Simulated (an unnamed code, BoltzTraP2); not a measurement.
## Strain and the band edges of CsKF2 (invented, alpha-NaFeO2 type)

Aim: how do the band edges of CsKF2 (invented, alpha-NaFeO2 type) move and split under small strains? The cell was relaxed beforehand at this level; its volume lies 3.4 % over that of the starting entry.

Main program and level: unnamed code; DFT PBE, scalar-relativistic, plane waves, PAW.

**1. Set-up**

The structure is trigonal, space group R-3m (No. 166). The conventional cell has a = 4.071 Å, b = 4.071 Å, c = 20.116 Å, α = 90.00°, β = 90.00°, γ = 120.00°. Nearest to K lie 6 F at 2.78 Å. Nearest to Cs lie 6 F at 3.00 Å. Nearest to F lie 3 K at 2.78 Å and 3 Cs at 3.00 Å. Farther neighbours and most contacts between anions are not listed.

**2. Tight relaxation**

The runs that follow take small differences, which need a base closer to rest than an ordinary relaxation gives.

Contents of input.yaml:

```yaml
crystal:
  lattice:
    - [2.0356044534, 1.1752567791, 6.7051907742]
    - [-2.0356044534, 1.1752567791, 6.7051907742]
    - [0.0, -2.3505135582, 6.7051907742]
  atoms:
    - { symbol: K, position: [1.0, 0.0, 0.0] }
    - { symbol: Cs, position: [0.5, 0.5, 0.5] }
    - { symbol: F, position: [0.2590929265, 0.2590929265, 0.2590929265] }
    - { symbol: F, position: [0.7409070735, 0.7409070735, 0.7409070735] }
kpoints:
  mp_grid: { grid: [9, 9, 9] }
hamiltonian:
  xc: pbe
scf:
  occupations: { method: fixed }
output:
  forces: true
  stress: true
  eigenvalues: true
relax:
  adjacent_minimum: "off"
  f_tol: 0.001
  max_steps: 60
  cell: { stress_tol: 0.01 }
```

The run is started by

```
$ dft run input.yaml --threads 2 --pin off --max-ram 5120MiB --backend cpu --events-out ev --progress --plain --runs-dir out
```

Numbers of over 12 decimals in the logs are rounded to 6 here.

The program printed:

```text
[...]
cell:  # Å, volume = 96.2483 Å³
    - [2.035071, 1.174949, 6.708774]
    - [-2.035071, 1.174949, 6.708774]
    - [0, -2.349897, 6.708774]
  atoms:
    - { symbol: K, position: [1.000000, 0.0, 5.551115123125783e-17] }
    - { symbol: Cs, position: [0.5, 0.5, 0.5] }
    - { symbol: F, position: [0.259086, 0.259086, 0.259086] }
    - { symbol: F, position: [0.740914, 0.740914, 0.740914] }
[key lines of the parts left out:]
SCF converged after 6 iterations
Free energy (F): -8830.338751 eV
Fermi energy:    1.973871 eV
P = ⅓ Tr σ = -0.0001 GPa (-0.001 kbar)
```

Wall time 12 s (2 threads of Intel Xeon Platinum 8488C (Sapphire Rapids), shared host); peak memory 0.54 GiB.

Little changed from the start: no atom moved by 0.005 Å and no cell edge by 0.1 %.

Numbers from this step:

* free energy: -8830.3388 eV
* pressure: -1.18e-4 GPa
* energy per atom: -2207.5847 eV
* volume per atom: 24.06 Å³
* VBM k: 0, 0, 0.4444
* CBM k: 0, 0, 0
* gap on the ground-state mesh: 5.629 eV
* direct gap on the ground-state mesh: 5.668 eV

**3. Curvature at the band edges**

Central differences along 13 directions give the curvature at each extremum. Two step lengths are used, which the caption names.

Contents of input.yaml:

```yaml
crystal:
  lattice:
    - [2.0350709068, 1.1749487358, 6.7087737481]
    - [-2.0350709068, 1.1749487358, 6.7087737481]
    - [0.0, -2.3498974717, 6.7087737481]
  atoms:
    - { symbol: K, position: [1.0, 0.0, 0.0] }
    - { symbol: Cs, position: [0.5, 0.5, 0.5] }
    - { symbol: F, position: [0.2590858257, 0.2590858257, 0.2590858257] }
    - { symbol: F, position: [0.7409141743, 0.7409141743, 0.7409141743] }
kpoints:
  mp_grid: { grid: [9, 9, 9] }
hamiltonian:
  xc: pbe
scf:
  occupations: { method: gaussian, width: 0.01 }
  n_extra_bands: 10
output:
  eigenvalues: true
  eigenstates:
    kpoints:
      - [0.0, 0.0, 0.0]
      - [0.002591133, -0.002591133, 0.0]
      - [0.001495991, 0.001495991, -0.002991982]
      - [0.008541876, 0.008541876, 0.008541876]
      - [0.002890033, -0.000774382, -0.002115651]
      - [0.000774382, -0.002890033, 0.002115651]
      - [0.007872226, 0.004207811, 0.006040018]
      - [-0.004207811, -0.007872226, -0.006040018]
      [... 204 more points cut here ...]
checkpoint:
  read: start.run
  write: ck
  compress: false
  write_wavefunctions: false
  write_every: 100000
```

The program printed:

```text
Warning: checkpoint.read: basis.xc_grid differs: saved 2, current 1 (points along each axis for each point of the dense box; where the key is left out runs that use forces, runs that use the stress, dielectric runs by a finite field, finite-displacement phonons, runs of phonons.displacement_patterns under a GGA or a meta-GGA, phonons by method: dfpt, dielectric runs by the response, runs on support functions, runs on [...]
[...]
--- Band table (eV; the first three rows and the last of 85) ---
  k-point 0: bands = [... 12 lower, 1.5532, 1.8752, 1.8752, 1.9341, 7.6026, 9.1194, 10.8470, 10.8470, ... 6 higher]
  k-point 1: bands = [... 12 lower, 1.6209, 1.7719, 1.8669, 1.9112, 7.9272, 9.2916, 10.4363, 11.0908, ... 6 higher]
  k-point 2: bands = [... 12 lower, 1.6057, 1.8124, 1.8488, 1.8710, 8.6712, 9.3945, 10.2766, 11.5653, ... 6 higher]
  k-point 84: bands = [... 12 lower, 1.6399, 1.7884, 1.7924, 1.8509, 8.7228, 9.4117, 10.1222, 10.3656, ... 6 higher]
[key lines of the parts left out:]
SCF converged after 3 iterations
Free energy (F): -8830.338905 eV
Fermi energy:    4.788265 eV
```

It took 10 s on 2 threads; peak memory 0.56 GiB; 20 s of CPU time.

This step gave:

| Quantity | Value |
| --- | --- |
| free energy | -8830.3389 eV |
| gap | 5.623 eV |
| least direct gap at the extrema | 5.668 eV |

Principal masses from central differences at 0.008 and 0.03 1/Å; none where several bands meet, where no mass tensor could be fitted or where the gap at the point is too small for a parabola. Band extrema:

| band | point | k1 | k2 | k3 | valleys in the zone | degeneracy | E - E_VBM (eV) | direct gap there (eV) | m1 (m_e) | m2 (m_e) | m3 (m_e) | DOS mass of one valley (m_e) | conductivity mass (m_e) | non-parabolicity (1/eV) |
| --- | --- | --- | --- | --- | --- | --- | --- | --- | --- | --- | --- | --- | --- | --- |
| conduction | Γ | 0 | 0 | 0 | 1 | 1 | 5.623 | 5.668 | 0.444 | 0.444 | 0.515 | 0.467 | 0.466 | - |
| conduction | F | 0 | -0.5 | -0.5 | 3 | 1 | 6.284 | 6.284 | 0.446 | 0.903 | 1.54 | 0.852 | 0.75 | - |
| valence | F | 0 | -0.5 | -0.5 | 3 | 1 | 0 | 6.284 | 2.47 | 4.22 | 6.22 | 4.02 | 3.74 | - |
| valence | (0.02,0.02,0.42) | 0.0187 | 0.0187 | 0.4175 | 6 | 1 | -0.0029 | 6.682 | 3.78 | 13 | 13.4 | 8.69 | 7.21 | - |

The refined gap is 5.623 eV, 5 meV under the value on the ground-state mesh, which misses an extremum. Spin–orbit coupling is left out, and with these heavy atoms it can move the edges and change the masses.

**4. Strained cell: uniform, +0.5 %**

Uniform scaling of the cell gives the volume potentials and the stiffness against it.

The cell differs from the one that the last finished run ended in (a 7.108 → 7.144 Å, b 7.108 → 7.144 Å, c 7.108 → 7.144 Å).

Contents of input.yaml:

```yaml
crystal:
  lattice:
    - [2.0452462613, 1.1808234795, 6.7423176168]
    - [-2.0452462613, 1.1808234795, 6.7423176168]
    - [0.0, -2.361646959, 6.7423176168]
  atoms:
    - { symbol: K, position: [1.0, 0.0, 0.0] }
    - { symbol: Cs, position: [0.5, 0.5, 0.5] }
    - { symbol: F, position: [0.2590858257, 0.2590858257, 0.2590858257] }
    - { symbol: F, position: [0.7409141743, 0.7409141743, 0.7409141743] }
kpoints:
  mp_grid: { grid: [6, 6, 6] }
hamiltonian:
  xc: pbe
scf:
  occupations: { method: gaussian, width: 0.01 }
  n_extra_bands: 7
output:
  forces: true
  stress: true
  eigenvalues: true
  eigenstates:
    kpoints:
      - [0.0, 0.0, 0.0]
      - [0.0, 0.5, 0.5]
      - [0.5, 0.0, 0.5]
      - [0.5, 0.5, 0.0]
      - [0.0, 0.5, 0.5]
      - [0.5, 0.0, 0.5]
      - [0.5, 0.5, 0.0]
  write_potential: true
  volumetric_format: npy
relax:
  adjacent_minimum: "off"
  f_tol: 0.002
  max_steps: 30
```

The program printed:

```text
[...]
--- Relaxed structure (3 steps of the walk, 2 accepted, 0 SCFs on fresh bases) ---
  F+E_penalty+E_count = -8830.33711039 eV   max|allowed force component| = 5.748e-5 eV/Å
  atoms:
    - { symbol: K, position: [1.0, 0.0, -5.551115123125783e-17] }
    - { symbol: Cs, position: [0.5, 0.5, 0.5] }
    - { symbol: F, position: [0.258908, 0.258908, 0.258908] }
    - { symbol: F, position: [0.741092, 0.741092, 0.741092] }
[key lines of the parts left out:]
SCF converged after 6 iterations
Free energy (F): -8830.337110 eV
Fermi energy:    4.646820 eV
P = ⅓ Tr σ = -0.3436 GPa (-3.436 kbar)
```

The job ended after 4.7 s (2 threads; peak memory 0.47 GiB; 8.9 s of CPU time).

Hardly anything moved in the relaxation; the energy changed by under 0.2 meV an atom.

From the run's Fermi level; bands 1 to 16 are filled. Levels at the listed points:

| k1 | k2 | k3 | band 14 (eV) | band 15 (eV) | band 16 (eV) | band 17 (eV) | band 18 (eV) | band 19 (eV) |
| --- | --- | --- | --- | --- | --- | --- | --- | --- |
| 0 | 0 | 0 | -2.875 | -2.875 | -2.82 | 2.781 | 4.331 | 6.057 |
| 0 | 0.5 | 0.5 | -2.847 | -2.831 | -2.782 | 3.505 | 5.301 | 5.598 |
| 0.5 | 0 | 0.5 | -2.847 | -2.831 | -2.782 | 3.505 | 5.301 | 5.598 |
| 0.5 | 0.5 | 0 | -2.847 | -2.831 | -2.782 | 3.505 | 5.301 | 5.598 |
| 0 | 0.5 | 0.5 | -2.847 | -2.831 | -2.782 | 3.505 | 5.301 | 5.598 |
| 0.5 | 0 | 0.5 | -2.847 | -2.831 | -2.782 | 3.505 | 5.301 | 5.598 |
| 0.5 | 0.5 | 0 | -2.847 | -2.831 | -2.782 | 3.505 | 5.301 | 5.598 |

The pressure is -0.34 GPa.

**5. Strained cell: uniform, -0.5 %**

The opposite sign, so that central differences cancel the even orders.

The cell differs from the one that the last finished run ended in (a 7.144 → 7.073 Å, b 7.144 → 7.073 Å, c 7.144 → 7.073 Å).

input.yaml, as its differences from that of step 4:

```diff
@@ -2,5 +2,5 @@
   lattice:
-    - [2.0452462613, 1.1808234795, 6.7423176168]
-    - [-2.0452462613, 1.1808234795, 6.7423176168]
-    - [0.0, -2.361646959, 6.7423176168]
+    - [2.0248955522, 1.1690739922, 6.6752298793]
+    - [-2.0248955522, 1.1690739922, 6.6752298793]
+    - [0.0, -2.3381479843, 6.6752298793]
   atoms:
```

The program printed:

```text
[...]
Crystal: 4 atoms, lattice volume = 94.812 Å³
Basis set: ecut = 420 eV, 1853 PW (Γ), FFT grids on a1−a2, a2, −a2+a3, exchange–correlation on 60×96×60 points (8 copies of the dense FFT grid, shifted against one another)
Bands: 23, of which v1, the nominal top of the filled ones, is band 16 counted from 1 (15 counted from 0)
Symmetry: 12 space group operations
[...]
--- Relaxed structure (3 steps of the walk, 2 accepted, 0 SCFs on fresh bases) ---
  F+E_penalty+E_count = -8830.33710693 eV   max|allowed force component| = 4.384e-5 eV/Å
  atoms:
    - { symbol: K, position: [1.0, 5.551115123125783e-17, -5.551115123125783e-17] }
    - { symbol: Cs, position: [0.500000, 0.500000, 0.5] }
    - { symbol: F, position: [0.259271, 0.259271, 0.259271] }
    - { symbol: F, position: [0.740729, 0.740729, 0.740729] }
[key lines of the parts left out:]
SCF converged after 6 iterations
Free energy (F): -8830.337107 eV
Fermi energy:    4.938868 eV
P = ⅓ Tr σ = 0.3709 GPa (3.709 kbar)
```

It took 4.6 s on 2 threads; peak memory 0.47 GiB; 8.7 s of CPU time.

No atom moved by 0.005 Å in the relaxation.

From the run's Fermi level; bands 1 to 16 are filled. Levels at the listed points:

| k1 | k2 | k3 | band 14 (eV) | band 15 (eV) | band 16 (eV) | band 17 (eV) | band 18 (eV) | band 19 (eV) |
| --- | --- | --- | --- | --- | --- | --- | --- | --- |
| 0 | 0 | 0 | -2.957 | -2.957 | -2.894 | 2.842 | 4.325 | 6.053 |
| 0 | 0.5 | 0.5 | -2.92 | -2.898 | -2.842 | 3.436 | 5.332 | 5.634 |
| 0.5 | 0 | 0.5 | -2.92 | -2.898 | -2.842 | 3.436 | 5.332 | 5.634 |
| 0.5 | 0.5 | 0 | -2.92 | -2.898 | -2.842 | 3.436 | 5.332 | 5.634 |
| 0 | 0.5 | 0.5 | -2.92 | -2.898 | -2.842 | 3.436 | 5.332 | 5.634 |
| 0.5 | 0 | 0.5 | -2.92 | -2.898 | -2.842 | 3.436 | 5.332 | 5.634 |
| 0.5 | 0.5 | 0 | -2.92 | -2.898 | -2.842 | 3.436 | 5.332 | 5.634 |

The pressure is 0.37 GPa.

**6. Strained cell: along x, +0.5 %**

A stretch along x gives the potentials and stresses for that axis.

input.yaml, as its differences from that of step 5:

```diff
@@ -2,5 +2,5 @@
   lattice:
-    - [2.0248955522, 1.1690739922, 6.6752298793]
-    - [-2.0248955522, 1.1690739922, 6.6752298793]
-    - [0.0, -2.3381479843, 6.6752298793]
+    - [2.0452462613, 1.1749487358, 6.7087737481]
+    - [-2.0452462613, 1.1749487358, 6.7087737481]
+    - [0.0, -2.3498974717, 6.7087737481]
   atoms:
```

The program printed:

```text
[...]
Crystal: 4 atoms, lattice volume = 96.729 Å³
Basis set: ecut = 420 eV, 1897 PW (Γ), FFT grids on a1−a2, a2, −a2+a3, exchange–correlation on 60×96×60 points (8 copies of the dense FFT grid, shifted against one another)
Bands: 23, of which v1, the nominal top of the filled ones, is band 16 counted from 1 (15 counted from 0)
Symmetry: 4 space group operations
[...]
k-point 67: bands = [... 12 lower, 1.6739, 1.6770, 1.6775, 1.6820, 8.3968, 9.2860, 10.0544, 10.9356, ... 3 higher]
--- Relaxed structure (3 steps of the walk, 2 accepted, 0 SCFs on fresh bases) ---
  F+E_penalty+E_count = -8830.33839606 eV   max|allowed force component| = 1.179e-3 eV/Å
  atoms:
    - { symbol: K, position: [1.0, 0.0, 0.0] }
    - { symbol: Cs, position: [0.5, 0.5, 0.5] }
    - { symbol: F, position: [0.258847, 0.258847, 0.259425] }
    - { symbol: F, position: [0.741153, 0.741153, 0.740575] }
[key lines of the parts left out:]
SCF converged after 5 iterations
Free energy (F): -8830.338396 eV
Fermi energy:    4.742944 eV
P = ⅓ Tr σ = -0.1167 GPa (-1.167 kbar)
```

It took 11 s on 2 threads; peak memory 0.52 GiB; 21 s of CPU time.

No atom moved by 0.005 Å in the relaxation.

From the run's Fermi level; bands 1 to 16 are filled. Levels at the listed points:

| k1 | k2 | k3 | band 14 (eV) | band 15 (eV) | band 16 (eV) | band 17 (eV) | band 18 (eV) | band 19 (eV) |
| --- | --- | --- | --- | --- | --- | --- | --- | --- |
| 0 | 0 | 0 | -2.905 | -2.901 | -2.844 | 2.801 | 4.336 | 6.024 |
| 0 | 0.5 | 0.5 | -2.871 | -2.854 | -2.801 | 3.488 | 5.303 | 5.614 |
| 0.5 | 0 | 0.5 | -2.871 | -2.854 | -2.801 | 3.488 | 5.303 | 5.614 |
| 0.5 | 0.5 | 0 | -2.873 | -2.851 | -2.801 | 3.482 | 5.316 | 5.609 |
| 0 | 0.5 | 0.5 | -2.871 | -2.854 | -2.801 | 3.488 | 5.303 | 5.614 |
| 0.5 | 0 | 0.5 | -2.871 | -2.854 | -2.801 | 3.488 | 5.303 | 5.614 |
| 0.5 | 0.5 | 0 | -2.873 | -2.851 | -2.801 | 3.482 | 5.316 | 5.609 |

**7. Strained cell: along x, -0.5 %**

The opposite sign, so that central differences cancel the even orders.

The cell differs from the one that the last finished run ended in (γ 33.4 → 33.1°; other edges change by under 0.2 %).

input.yaml, as its differences from that of step 6:

```diff
@@ -2,4 +2,4 @@
   lattice:
-    - [2.0452462613, 1.1749487358, 6.7087737481]
-    - [-2.0452462613, 1.1749487358, 6.7087737481]
+    - [2.0248955522, 1.1749487358, 6.7087737481]
+    - [-2.0248955522, 1.1749487358, 6.7087737481]
     - [0.0, -2.3498974717, 6.7087737481]
```

The program printed:

```text
[...]
Crystal: 4 atoms, lattice volume = 95.767 Å³
Basis set: ecut = 420 eV, 1881 PW (Γ), FFT grids on a1−a2, a2, −a2+a3, exchange–correlation on 60×96×60 points (8 copies of the dense FFT grid, shifted against one another)
Bands: 23, of which v1, the nominal top of the filled ones, is band 16 counted from 1 (15 counted from 0)
Symmetry: 4 space group operations
[...]
--- Relaxed structure (3 steps of the walk, 2 accepted, 0 SCFs on fresh bases) ---
  F+E_penalty+E_count = -8830.33851026 eV   max|allowed force component| = 1.065e-3 eV/Å
  atoms:
    - { symbol: K, position: [1.0, 0.0, -5.551115123125783e-17] }
    - { symbol: Cs, position: [0.500000, 0.500000, 0.5] }
    - { symbol: F, position: [0.259331, 0.259331, 0.258750] }
    - { symbol: F, position: [0.740669, 0.740669, 0.741250] }
[key lines of the parts left out:]
SCF converged after 5 iterations
Free energy (F): -8830.338510 eV
Fermi energy:    4.839736 eV
P = ⅓ Tr σ = 0.1199 GPa (1.199 kbar)
```

Run time: 11 s. Hardware: 2 threads; peak memory 0.52 GiB.

No atom moved by 0.005 Å in the relaxation.

From the run's Fermi level; bands 1 to 16 are filled. Levels at the listed points:

| k1 | k2 | k3 | band 14 (eV) | band 15 (eV) | band 16 (eV) | band 17 (eV) | band 18 (eV) | band 19 (eV) |
| --- | --- | --- | --- | --- | --- | --- | --- | --- |
| 0 | 0 | 0 | -2.931 | -2.927 | -2.869 | 2.822 | 4.32 | 6.027 |
| 0 | 0.5 | 0.5 | -2.896 | -2.874 | -2.822 | 3.455 | 5.33 | 5.618 |
| 0.5 | 0 | 0.5 | -2.896 | -2.874 | -2.822 | 3.455 | 5.33 | 5.618 |
| 0.5 | 0.5 | 0 | -2.893 | -2.877 | -2.822 | 3.461 | 5.317 | 5.623 |
| 0 | 0.5 | 0.5 | -2.896 | -2.874 | -2.822 | 3.455 | 5.33 | 5.618 |
| 0.5 | 0 | 0.5 | -2.896 | -2.874 | -2.822 | 3.455 | 5.33 | 5.618 |
| 0.5 | 0.5 | 0 | -2.893 | -2.877 | -2.822 | 3.461 | 5.317 | 5.623 |

**8. Strained cell: along z, +0.5 %**

A stretch along z gives the potentials and stresses for that axis.

The cell differs from the one that the last finished run ended in (a 7.106 → 7.140 Å, b 7.106 → 7.140 Å, c 7.108 → 7.140 Å).

input.yaml, as its differences from that of step 7:

```diff
@@ -2,5 +2,5 @@
   lattice:
-    - [2.0248955522, 1.1749487358, 6.7087737481]
-    - [-2.0248955522, 1.1749487358, 6.7087737481]
-    - [0.0, -2.3498974717, 6.7087737481]
+    - [2.0350709068, 1.1749487358, 6.7423176168]
+    - [-2.0350709068, 1.1749487358, 6.7423176168]
+    - [0.0, -2.3498974717, 6.7423176168]
   atoms:
```

The program printed:

```text
[...]
Crystal: 4 atoms, lattice volume = 96.729 Å³
Basis set: ecut = 420 eV, 1901 PW (Γ), FFT grids on a1−a2, a2, −a2+a3, exchange–correlation on 60×96×60 points (8 copies of the dense FFT grid, shifted against one another)
Bands: 23, of which v1, the nominal top of the filled ones, is band 16 counted from 1 (15 counted from 0)
Symmetry: 12 space group operations
[...]
--- Relaxed structure (3 steps of the walk, 2 accepted, 0 SCFs on fresh bases) ---
  F+E_penalty+E_count = -8830.33848573 eV   max|allowed force component| = 8.833e-8 eV/Å
  atoms:
    - { symbol: K, position: [1.0, 5.551115123125783e-17, 0.0] }
    - { symbol: Cs, position: [0.500000, 0.500000, 0.500000] }
    - { symbol: F, position: [0.259004, 0.259004, 0.259004] }
    - { symbol: F, position: [0.740996, 0.740996, 0.740996] }
[key lines of the parts left out:]
SCF converged after 5 iterations
Free energy (F): -8830.338486 eV
Fermi energy:    4.742090 eV
P = ⅓ Tr σ = -0.1194 GPa (-1.194 kbar)
```

It took 5.6 s on 2 threads; peak memory 0.47 GiB; 11 s of CPU time.

(Continued in part 2 of 2.)

[Launcher and loader lines and one remark on files are left out of these logs.]

[Logs are printed without paths, hosts, clocks, repeated set-up lines and the standing remarks that a program may print on its own settings, such as how far it seeks lower states.]

[Hosts, paths, dates, database ids (printed as entryN), source tags and the programs' standing remarks are cut or masked in the printed files.]
